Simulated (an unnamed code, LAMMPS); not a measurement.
# Amorphous ZrO2 (384 atoms): where an added charge goes, part 4 of 4

Does an extra electron or hole in amorphous ZrO2 (384 atoms) stay spread out, or do the atoms trap it?

unnamed code; Kohn-Sham DFT, r2SCAN, PAW (set soft_1), plane waves.

The cell: 128 Zr and 256 O. The quench rate of 500 K/ps far exceeds what a furnace or splat quench reaches. The starting topology of bonds comes from the classical model. Sampling is at Γ alone, for a cell whose shortest periodic width is 17 Å.

So far. Step 11 (An extra hole, levels at the relaxed geometry): The distance from O175 to O157 changes most, from 2.40 Å in the neutral cell to 2.10 Å.

### 12. Neutral at the geometry of the hole

The neutral cell at the new geometry gives the energy of that geometry without the charge.

Input file input.yaml:

```yaml
crystal:
  lattice:
    - [16.94083, 0.0, 0.0]
    - [0.0, 16.94083, 0.0]
    - [0.0, 0.0, 16.94083]
  atoms:
    - { symbol: Zr, position: [0.65027, 0.88608, 0.8115] }
    - { symbol: Zr, position: [0.29377, 0.24958, 0.87839] }
    - { symbol: Zr, position: [0.37693, 0.01727, 0.23512] }
    - { symbol: Zr, position: [0.19474, 0.84729, 0.90447] }
    - { symbol: Zr, position: [0.96934, 0.76678, 0.02328] }
    - { symbol: Zr, position: [0.53908, 0.38486, 0.33777] }
    [... 372 atom lines left out ...]
    - { symbol: O, position: [0.66882, 0.5887, 0.49367] }
    - { symbol: O, position: [0.48977, 0.95702, 0.61563] }
    - { symbol: O, position: [0.9324, 0.39045, 0.40194] }
    - { symbol: O, position: [0.76115, 0.43267, 0.07822] }
    - { symbol: O, position: [0.05678, 0.17911, 0.15373] }
    - { symbol: O, position: [0.55955, 0.90355, 0.03584] }
kpoints:
  mp_grid: { grid: [1, 1, 1] }
hamiltonian:
  xc: r2scan
  pseudopotentials: { kind: paw, paw: { folder: soft_1 } }
scf:
  occupations: { method: fixed }
output:
  forces: true
  stress: true
  populations: intrinsic
  dos:
    method: { smearing: { sigma: 0.1 } }
    de: 0.1
    projected: { site_lists: { O: [O], Zr: [Zr] } }
  eigenvalues: true
```

On the command line:

```
> dft run input.yaml --threads 32 --pin off --max-ram 143360MiB --backend cuda --events-out ev --progress --plain --runs-dir out
```

Numbers of over 12 decimals in the logs are rounded to 6 here.

The program printed:

```text
[...]
GPU FFT provider: cuFFT
GPU libraries: cuBLAS 13.8.1, cuFFT 12.4.0, cuSOLVER 12.3.2
[...]
Crystal: 384 atoms, lattice volume = 4861.878 Å³
Basis set: ecut = 500 eV, 123809 PW (Γ), exchange–correlation on 500×500×500 points (64 copies of the dense FFT grid, shifted against one another)
Bands: 1920, of which v1, the nominal top of the filled ones, is band 1536 counted from 1 (1535 counted from 0)
Symmetry: 1 space group operations
[...]
k-points: 1
[...]
GPU buffer pool allocated for 1953125 grid points (all kernels)
[...]
SCF iter   1: F=—  HF=-683217.958980 eV  |F-HF|=—  |Δ(HF+E_count)|=         —  Δρ=6.07e-2  dr2=1.97e2  dr2_τ=3.34e1  ethr=3.10e-3  ⟨swp⟩=5.0  Hψ=5674  notcnv=0  defer=379
[...]
SCF iter  13: F=—  HF=-683223.907470 eV  |F-HF|=—  |Δ(HF+E_count)|=   2.03e-7  Δρ=2.48e-6  dr2=2.73e-7  dr2_τ=2.66e-8  ethr=3.26e-12  ⟨swp⟩=15.0  Hψ=10087  notcnv=0
SCF iter  14: F=-683223.907470 eV  HF=-683223.907470 eV  |F-HF|=6.40e-9  |Δ(HF+E_count)|=   1.75e-8  Δρ=6.69e-7  dr2=2.66e-8  dr2_τ=2.26e-9  ethr=3.26e-12  ⟨swp⟩=2.0  Hψ=5956  notcnv=0
SCF 1 converged in 14 iterations: F = -683223.907470 eV  dr2 = 2.66e-8
[...]
SCF converged after 14 iterations
Free energy (F): -683223.907470 eV
[...]
Internal energy: -683223.907470 eV  (E = F + TS)
E sigma→0 (E₀):  -683223.907470 eV
Fermi energy:    11.482898 eV
[...]
Σ components = -683223.907470   (vs F -683223.907470, Δ=0.00e0)
--- Forces (eV/Å), atoms counted from 1 ---
[... 384 lines of forces left out ...]
  max |Σ_I F_I| component: 8.44e-5 eV/Å
--- Stress (GPa, compression-positive) ---
       -3.726249       0.580779       0.271571
        0.580779      -0.987826      -0.980089
        0.271571      -0.980089      -2.674704
  P = ⅓ Tr σ = -2.4629 GPa (-24.629 kbar)
--- Band table (eV) ---
[... left out ...]
--- intrinsic populations: 384 sites ---
  site symbol       q [e]
[... 384 lines, one an atom, left out ...]
  spilling = 0.000000 (of n_electrons = 3072.000000)
```

Elapsed: 10 s, on 1 × NVIDIA GB200 with 32 threads of Arm Neoverse V2, shared host; peak memory 3.7 GiB.

That memory is the host's; the program planned 26.2 GiB on the GPU.

Neutral at the geometry of the hole: the energy stands 1.32 eV above that of the reference.

### 13. HSE06, neutral at the relaxed geometry

A hybrid functional gives a second reading of the neutral cell's levels.

This step: Kohn-Sham DFT, HSE06, PAW (set soft_1), plane waves.

input.yaml, the sections that differ from step 12:

```yaml
crystal:
  lattice:
    - [16.94083, 0.0, 0.0]
    - [0.0, 16.94083, 0.0]
    - [0.0, 0.0, 16.94083]
  atoms:
    [... the 384 atom lines of step 4 ...]
hamiltonian:
  xc: hse06
  pseudopotentials: { kind: paw, paw: { folder: soft_1 } }
# kpoints, scf, output: as in step 12
```

The program printed:

```text
Warning: output.stress: scf.convergence.dr2_threshold = 1e-7 eV (the SCF's general default) is looser than the 1.6e-9 eV advised for a printed stress (1e-10 eV for each atom of the cell: 384, of which 16 are counted). What an SCF threshold leaves in a stress goes as its square root, and in the free energy as the threshold itself, and one threshold admits the most on a small cell: [...]
Warning: output.stress: scf.exx.energy_threshold = 1e-6 eV is looser than the 1.6e-7 eV advised for a stress under a hybrid functional (1e-8 eV for each atom of the cell: 384, of which 16 are counted). Every SCF of the exchange loop can meet its threshold on dr2 while the loop round them stops early: [...]
[...]
davidson cushion auto → on  (no smearing: the cushion is to keep the highest requested band from converging to the state above it; pin scf.eigensolver.cushion to override)
[...]
Crystal: 384 atoms, lattice volume = 4861.878 Å³
Basis set: ecut = 420 eV, 95049 PW (Γ), exchange–correlation on 240×240×240 points (8 copies of the dense FFT grid, shifted against one another)
Bands: 1920, of which v1, the nominal top of the filled ones, is band 1536 counted from 1 (1535 counted from 0)
Symmetry: 1 space group operations
[...]
k-points: 1
[...]
SCF iter   1: F=—  HF=-681435.525503 eV  |F-HF|=—  |Δ(HF+E_count)|=         —  Δρ=5.44e-2  dr2=1.63e2  ethr=1.00e-1  ⟨swp⟩=3.0  Hψ=5806  notcnv=0
[...]
SCF iter   2: F=—  HF=-681420.778125 eV  |F-HF|=—  |Δ(HF+E_count)|=    1.47e1  Δρ=3.74e-2  dr2=4.66e1  ethr=5.31e-3  ⟨swp⟩=5.0  Hψ=5544  notcnv=0
[...]
SCF iter   9: F=-681418.196163 eV  HF=-681418.196272 eV  |F-HF|=1.09e-4  |Δ(HF+E_count)|=   4.98e-4  Δρ=1.28e-4  dr2=4.51e-4  ethr=5.35e-8  ⟨swp⟩=3.0  Hψ=5050  notcnv=0
SCF 1 stopped early in 9 iterations: F = -681418.196163 eV  dr2 = 4.51e-4
[...]
Exchange kernel: α = 0.2500, screened, ω = 0.2079 Å⁻¹, Wigner–Seitz truncation, v(0) = 1039.2030 eV·Å³, q-mesh 1×1×1, nearest image of the exchange supercell L = 16.94 Å, pair-density grid 81×81×81, without the augmentation charges, whose exchange is taken in its separable form (sized by the pseudopotential files, [...]
Frozen-core exchange: fock
SCF iter   1: F=—  HF=-681687.093936 eV  |F-HF|=—  |Δ(HF+E_count)|=         —  Δρ=1.39e-2  dr2=1.57e1  ethr=1.47e-7  ⟨swp⟩=8.0  Hψ=13935  notcnv=0  reapply=1
[...]
SCF iter   2: F=—  HF=-681683.599649 eV  |F-HF|=—  |Δ(HF+E_count)|=    3.49e0  Δρ=1.04e-2  dr2=8.10e0  ethr=1.47e-7  ⟨swp⟩=7.0  Hψ=11207  notcnv=0
[...]
SCF iter   8: F=-681683.792146 eV  HF=-681683.792346 eV  |F-HF|=2.00e-4  |Δ(HF+E_count)|=   1.43e-3  Δρ=6.19e-5  dr2=2.95e-4  ethr=9.50e-8  ⟨swp⟩=3.0  Hψ=5382  notcnv=0
SCF 2 stopped early in 8 iterations: F = -681683.792146 eV  dr2 = 2.95e-4
  Residual-converged pass: ⟨swp⟩=4.0  Hψ=6396  notcnv=0  max |occ|·‖R‖ = 4.1e-6 eV (tolerance 6.7e-6 eV)  dr2=2.95e-4  dr2_onsite=1.18e-5  max |Δocc| = 0.0e0
[...]
hybrid outer 1: dexx = +2.108e0 eV, tail = 1.93e-3 eV
[...]
Frozen-core exchange: fock
SCF iter   1: F=—  HF=-681683.775753 eV  |F-HF|=—  |Δ(HF+E_count)|=         —  Δρ=6.83e-5  dr2=1.61e-4  ethr=3.14e-7  ⟨swp⟩=4.0  Hψ=5007  notcnv=0
[...]
SCF iter   8: F=-681683.775764 eV  HF=-681683.775764 eV  |F-HF|=4.66e-10  |Δ(HF+E_count)|=   4.19e-9  Δρ=2.46e-7  dr2=6.85e-9  ethr=4.02e-11 (applied; sched 1.00e-12)  ⟨swp⟩=2.0  Hψ=4228  notcnv=0
SCF 3 converged in 8 iterations: F = -681683.775764 eV  dr2 = 6.85e-9
[...]
hybrid outer 2: dexx = +4.758e-5 eV, tail = 2.55e-7 eV, Δε = 4.92e-3 eV (about 6.10e-5 eV left of the loop's levels), ΔF = 7.91e-3 eV/Å (tail 4.65e-4)
[...]
Frozen-core exchange: fock
SCF iter   1: F=—  HF=-681683.775766 eV  |F-HF|=—  |Δ(HF+E_count)|=         —  Δρ=1.21e-6  dr2=2.73e-8  ethr=4.16e-11  ⟨swp⟩=8.0  Hψ=7810  notcnv=0  reapply=1
SCF iter   2: F=-681683.775766 eV  HF=-681683.775766 eV  |F-HF|=1.40e-9  |Δ(HF+E_count)|=   8.15e-9  Δρ=2.84e-7  dr2=2.41e-9  ethr=4.02e-11 (applied; sched 1.00e-12)  ⟨swp⟩=2.0  Hψ=4228  notcnv=0
SCF 4 converged in 2 iterations: F = -681683.775766 eV  dr2 = 2.41e-9
[...]
the search or the solves at the SCF's close seem to have found levels that the self-consistency loop had missed (the run counts 1). By its estimate they hold under 1e-12 electrons; where the run keeps them, the occupations were computed again with them
hybrid SCF converged: 3 outer / 18 inner (+9 warm-up), last move |dexx| = 8.34e-9 eV, tail = 5.12e-9 eV
Stability not checked: this state was not tested for a lower state beside it, because the functional holds exact exchange (a hybrid, or Hartree-Fock), whose exchange loop this test does not read (fock_operator; see scf.lower_state_search)
Free energy (F): -681683.775766 eV
Frozen-core exchange: fock
[...]
Internal energy: -681683.775766 eV  (E = F + TS)
E sigma→0 (E₀):  -681683.775766 eV
Fermi energy:    8.446800 eV
[...]
Σ components = -681683.775766   (vs F -681683.775766, Δ=0.00e0)
--- Forces (eV/Å), atoms counted from 1 ---
[... 384 lines of forces left out ...]
  max |Σ_I F_I| component: 1.31e-4 eV/Å
--- Stress (GPa, compression-positive) ---
       -5.975152       0.710636       0.245365
        0.710636      -2.986303      -0.779195
        0.245365      -0.779195      -4.928034
  P = ⅓ Tr σ = -4.6298 GPa (-46.298 kbar)
--- Band table (eV) ---
[... left out ...]
--- intrinsic populations: 384 sites ---
  site symbol       q [e]
[... 384 lines, one an atom, left out ...]
  spilling = -0.000000 (of n_electrons = 3072.000000)
```

The job ended after 3.5 min (1 × NVIDIA GB200 with 32 threads; peak memory 42 GiB).

The program notes that the exchange threshold is loose for the stress and the SCF threshold is loose for the stress.

### 14. Energies and spread of the extra charge

Energies are differences within one cell and functional; the shift is the gain plus the neutral cell's energy at the new geometry, that is how much cheaper the vertical process becomes there. The spread is the participation number of the site moments (1/Σw², over the spin inside atomic spheres), with the atom that holds the largest share and the spin that the spheres hold in all.

```
 carrier  charged less neutral, atoms held (eV)  gain on relaxing (eV)  neutral cell at that geometry, less the reference (eV)  shift of the vertical energy (eV)       spread, atoms held          spread, relaxed
electron                                 12.967                  0.327                                                   0.738                              1.065  60; Zr22 5 % of 0.35 μB  4; Zr51 37 % of 0.40 μB
    hole                                 -9.079                  0.575                                                   1.315                              1.891  35; O175 9 % of 1.06 μB  2; O175 56 % of 1.01 μB
```

### 15. Outcome

The extra electron gains 0.33 eV as the atoms relax, and its spin goes from about 60 to 4 atoms: the atoms trap it, with the largest share on Zr51. The Zr51–O327 distance goes from 2.15 to 2.26 Å. With the atoms held, the spheres hold only 0.35 of the 0.81 μB, so the spread is read from a small part of the spin. The extra hole gains 0.58 eV as the atoms relax, and its spin goes from about 35 to 2 atoms: the atoms trap it, with the largest share on O175. The O175–O157 distance goes from 2.40 to 2.10 Å. HSE06 puts the gap of the neutral cell at 4.87 eV, against 3.79 eV. Adding the two vertical energies gives 3.89 eV, against a gap of 3.79 eV in the neutral cell. The zero of the potential cancels in this sum; the excess isn't taken apart here: charging of a small cell, filling of bands on a coarse mesh and the attraction to the background can all enter.

**Limits.** Single energies of charged cells hang on the program's zero of potential. In the spin-polarised runs the search for a state of lower energy was switched off. No distortion was seeded, so a trapped state behind a barrier can't be found. Local and semilocal functionals favour spread-out charges, so trapping can be missed. The pressure of -2.5 GPa says that the cell would shrink at this level of theory. Charged cells carry a uniform background, with no correction for images.

The DFT runs together took 13 min of wall time.

[Logs are printed without paths, hosts, clocks, repeated set-up lines and the standing remarks that a program may print on its own settings, such as how far it seeks lower states.]

[Hosts, paths, dates, database ids (printed as entryN), source tags and the programs' standing remarks are cut or masked in the printed files.]
